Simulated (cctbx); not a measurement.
# Y20Sn12N across an absorption edge

Space group P2/m (no. 10), a = 6.8290 Å, b = 15.5550 Å, c = 8.7460 Å, α = 90.00°, β = 90.46°, γ = 90.00°.

```csv
atom,mult.,x,y,z,Ueq (Å²)
Sn1,4,0.7582,0.3035,0.8067,0.0028
Sn2,4,0.7472,0.8029,0.3014,0.0056
Sn3,2,0.7338,0,0.9043,0.0065
Sn4,2,0.7637,1/2,0.3981,0.0042
Y1,4,0.7246,0.1198,0.6175,0.0044
Y2,4,0.7496,0.6184,0.1234,0.0049
Y3,2,0.7629,1/2,0.7616,0.0063
Y4,2,0.7196,0,0.2605,0.0053
Y5,2,0,0.1615,0,0.0074
Y6,2,0,0.6716,1/2,0.0053
Y7,2,1/2,0.3374,1/2,0.0073
Y8,2,1/2,0.8289,0,0.0036
N1,1,1/2,0,1/2,0.0129
```

The model is made up (kin elements in a known structure type, no relaxation), so it says nothing on whether the phase exists.

Calculated with cctbx: free-atom f′ and f″ from the Sasaki tables, no fine structure; amplitudes in electrons.

| E (eV) | F 0 0 2 | F 0 1 2 | F 1 2 0 | F 0 2 1 |
| --- | --- | --- | --- | --- |
| 16438 | 72.4 | 17.7 | 20.3 | 5.7 |
| 16788 | 75.8 | 17.5 | 20.1 | 5.8 |
| 16918 | 78.8 | 17.4 | 19.9 | 5.8 |
| 16978 | 81.8 | 17.2 | 19.8 | 5.9 |
| 17008 | 84.8 | 17.1 | 19.6 | 5.9 |
| 17023 | 87.7 | 16.9 | 19.4 | 6.0 |
| 17030 | 90.2 | 16.8 | 19.3 | 6.1 |
| 17034 | 92.8 | 16.6 | 19.2 | 6.1 |
| 17042 | 97.2 | 16.5 | 19.0 | 6.2 |
| 17046 | 92.3 | 16.7 | 19.2 | 6.1 |
| 17053 | 88.9 | 16.9 | 19.4 | 6.0 |
| 17068 | 85.4 | 17.1 | 19.6 | 6.0 |
| 17098 | 82.1 | 17.2 | 19.8 | 5.9 |
| 17188 | 77.7 | 17.5 | 20.0 | 5.8 |
| 17438 | 72.9 | 17.7 | 20.3 | 5.7 |

**Question.** Which edge is crossed, and why do the reflections move as they do?

The K edge of Y. The edge is at 17038 eV. f′ of Y falls from -4.4 e at 16918 eV to -7.6 e at 4 eV below it, and f″ steps from 0.53 to 3.75 e across it. Over that approach |F| changes by +18 % (0 0 2), -5 % (0 1 2), -4 % (1 2 0) and +5 % (0 2 1): a reflection falls where Y scatters in phase with the total and rises where it scatters against it; it hardly moves where the Y term is small or cancels by symmetry. Above the edge the larger f″ enters the imaginary part, where it can add to or cancel the other atoms' f″. The structure is centrosymmetric, so Friedel mates stay equal.

Run time: 0.28 s on 1 thread of Arm Neoverse V2, shared host (cctbx, resonant scattering, Y20Sn12N).

[Logs are printed without paths, hosts, clocks, repeated set-up lines and the standing remarks that a program may print on its own settings, such as how far it seeks lower states.]
